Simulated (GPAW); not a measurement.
# How the k mesh moves the magnetism of Ru/1 ML Cr on Ru(0001), hcp site, 2 substrate layers, part 2 of 2

Aim: see how far moments and order energies of Ru/1 ML Cr on Ru(0001), hcp site, 2 substrate layers move with the k mesh, and what each rung costs.

GPAW 26.7.0; PBE; plane waves with GPAW's PAW setups, scalar-relativistic.

So far, largest spin moment in the augmentation sphere (μB): step 3 (rung 1 (mesh 4×2×1), start antiferro q=(0,1/2,0) +-) 1.31; step 7 (k-mesh 8×4×1) 0.910; step 9 (k-mesh 10×5×1) 0.861.

### Step 10. Rung 5 (mesh 16×16×1), start ferro +

Contents of order1.py:

```python
import json
import numpy as np
from ase import Atoms
from ase.parallel import paropen, parprint
from gpaw import GPAW

atoms = Atoms(['Ru', 'Ru', 'Cr', 'Ru'],
    cell=[[2.7058, 0.0, 0.0],
         [-1.3529, 2.343292, 0.0],
         [0.0, 0.0, 20.379682]],
    scaled_positions=[[0.0, 0.0, 0.343479],
         [0.666667, 0.333333, 0.448533],
         [0.0, 0.0, 0.552527],
         [0.666667, 0.333333, 0.656521]],
    pbc=True,
    magmoms=[0.0, 0.0, 2.5, 0.0])
atoms.calc = GPAW(mode={'name': 'pw', 'ecut': 550},
    xc='PBE',
    kpts={'size': (16, 16, 1), 'gamma': True},
    occupations={'name': 'fermi-dirac', 'width': 0.1},
    convergence={'density': 1e-05, 'energy': 1e-05},
    maxiter=200,
    symmetry={'tolerance': 1e-4},
    txt='order1.txt')
e = atoms.get_potential_energy(force_consistent=True)
res = {'free_energy': e, 'energy_sigma0': atoms.get_potential_energy(), 'fermi_energy': atoms.calc.get_fermi_level()}
res['moments'] = atoms.get_magnetic_moments().tolist()
res['total'] = atoms.get_magnetic_moment()
parprint('site moments (muB):', np.round(res['moments'], 3))
parprint(f"total moment: {res['total']:.3f} muB")
parprint(f'free energy: {e:.6f} eV')
atoms.calc.write('order1.gpw')
with paropen('results.json', 'w') as f:
    json.dump(res, f)
```

Run with:

```sh
OMP_NUM_THREADS=1 mpirun -n 4 gpaw python order1.py > order1.log
```

Log:

```text
site moments (muB): [-0. -0. -0. -0.]
total moment: -0.000 muB
free energy: -35.701348 eV

--- order1.txt ---
Input parameters:
  mode=PW(ecut=550),
  convergence={'density': 1e-05, 'energy': 1e-05},
  kpts=MonkhorstPack(size=(16, 16, 1), gamma=True),
  maxiter=200,
  occupations=Occupations(name='fermi-dirac', width=0.1),
  symmetry=Symmetry(tolerance=0.0001),
  xc=XC(name='PBE')

Diagonalizing LCAO Hamiltonian
[...]
|         23 |         0.741 |     1.000 |         0.741 |     1.000 |
|         24 |         1.356 |     1.000 |         1.356 |     1.000 |
[...]
|         34 |         3.567 |     0.000 |         3.567 |     0.000 |
|         35 |         3.945 |     0.000 |         3.945 |     0.000 |
|         36 |         3.945 |     0.000 |         3.945 |     0.000 |
|         37 |         6.961 |     0.000 |         6.961 |     0.000 |

No gap
No difference between direct/indirect transitions

[key lines of the parts left out:]
Free energy:     -35.701348
Converged in 32 steps
dipole moment: (-1.605506, -17.684608, 0.019817)  # |e|*Ang
Fermi level: 2.395
```

Elapsed: 54 s, on 4 MPI ranks of Intel Xeon 6975P-C (Granite Rapids), shared host; peak memory 1.1 GiB; 3.6 min of CPU time.

Read from the output:

```yaml
final_state: non-magnetic
```

After 32 cycles the seed has died away: no moment is left.

### Step 11. Rung 5 (mesh 16×8×1), start antiferro q=(0,1/2,0) +-

Contents of order2.py:

```python
import json
import numpy as np
from ase import Atoms
from ase.parallel import paropen, parprint
from gpaw import GPAW

atoms = Atoms(['Ru', 'Ru', 'Ru', 'Ru', 'Cr', 'Cr', 'Ru', 'Ru'],
    cell=[[2.7058, 0.0, 0.0],
         [-2.7058, 4.686584, 0.0],
         [0.0, 0.0, 20.379682]],
    scaled_positions=[[0.0, 0.0, 0.343479],
         [0.0, 0.5, 0.343479],
         [0.666667, 0.1666665, 0.448533],
         [0.666667, 0.6666665, 0.448533],
         [0.0, 0.0, 0.552527],
         [0.0, 0.5, 0.552527],
         [0.666667, 0.1666665, 0.656521],
         [0.666667, 0.6666665, 0.656521]],
    pbc=True,
    magmoms=[0.0, 0.0, 0.0, 0.0, 2.5, -2.5, 0.0, 0.0])
atoms.calc = GPAW(mode={'name': 'pw', 'ecut': 550},
    xc='PBE',
    kpts={'size': (16, 8, 1), 'gamma': True},
    occupations={'name': 'fermi-dirac', 'width': 0.1},
    convergence={'density': 1e-05, 'energy': 1e-05},
    maxiter=200,
    symmetry={'tolerance': 1e-4},
    txt='order2.txt')
e = atoms.get_potential_energy(force_consistent=True)
res = {'free_energy': e, 'energy_sigma0': atoms.get_potential_energy(), 'fermi_energy': atoms.calc.get_fermi_level()}
res['moments'] = atoms.get_magnetic_moments().tolist()
res['total'] = atoms.get_magnetic_moment()
parprint('site moments (muB):', np.round(res['moments'], 3))
parprint(f"total moment: {res['total']:.3f} muB")
parprint(f'free energy: {e:.6f} eV')
atoms.calc.write('order2.gpw')
with paropen('results.json', 'w') as f:
    json.dump(res, f)
```

Run with:

```sh
OMP_NUM_THREADS=1 mpirun -n 4 gpaw python order2.py > order2.log
```

Log:

```text
site moments (muB): [ 0.005 -0.005 -0.028  0.028  0.83  -0.83  -0.062  0.062]
total moment: -0.000 muB
free energy: -71.409310 eV

--- order2.txt ---
Input parameters:
  mode=PW(ecut=550),
  convergence={'density': 1e-05, 'energy': 1e-05},
  kpts=MonkhorstPack(size=(16, 8, 1), gamma=True),
  maxiter=200,
  occupations=Occupations(name='fermi-dirac', width=0.1),
  symmetry=Symmetry(tolerance=0.0001),
  xc=XC(name='PBE')
[...]
|         48 |         1.647 |     0.999 |         1.647 |     0.999 |
[...]
|         58 |         3.522 |     0.000 |         3.522 |     0.000 |
|         59 |         3.530 |     0.000 |         3.530 |     0.000 |
|         60 |         3.570 |     0.000 |         3.570 |     0.000 |
|        ... |               |           |               |           |
|         68 |         4.624 |     0.000 |         4.624 |     0.000 |

No gap
No difference between direct/indirect transitions


[key lines of the parts left out:]
Free energy:     -71.409310
Converged in 65 steps
dipole moment: (-3.209396, -35.352126, 0.036612)  # |e|*Ang
Fermi level: 2.394
```

It took 15 min on 4 MPI ranks; peak memory 2.5 GiB.

Read from the output:

```
magnetization  : 0 μB
final state    : antiferromagnetic
largest moment : 0.8303 μB
```

This start lies -3.3 meV a seeded atom from the first, a change of +0.4 meV since rung 4; its largest moment is 0.830 μB.

### Step 12. Side by side

Ladder, by row:

```
rung     mesh  state from the first start  state from the second start  second less first (meV a seeded atom)  moment, first (μB)  moment, second (μB)  CPU time (s)
   4  10x10x1                non-magnetic            antiferromagnetic                                 -3.732             6.07e-5                0.861          1359
   5  16x16x1                non-magnetic            antiferromagnetic                                 -3.307             6.99e-5               0.8303          3923
```

### Step 13. Results

| Quantity | Value |
| --- | --- |
| range of the moment in the table, second start | 0.830 to 0.861 μB |
| range of CPU time | 23 min to 65 min |
| range of the energy difference | -3.73 to -3.31 meV a seeded atom |
| first rung from which all stay within 2 meV of the last | 4 |

In words: From rung 4 on the result stays within 0.42 meV of the last rung, inside the margin of 2 meV set for it, at 35 % of the last rung's cost. The second start ends lower on every rung of the table; whether functional and cell give the true order is another question. Rungs 1, 2 and 3 gave no pair of finished runs and are missing from the table.

[Logs and program files are shortened in this print: banners, set-up blocks, solver, clock and traceback lines can be left out without a mark of their own.]

[Logs are printed without paths, hosts, clocks, repeated set-up lines and the standing remarks that a program may print on its own settings, such as how far it seeks lower states.]

[Hosts, paths, dates, database ids (printed as entryN), source tags and the programs' standing remarks are cut or masked in the printed files.]

[Where a cell is said to come from a database of computed structures, the database is the Materials Project.]
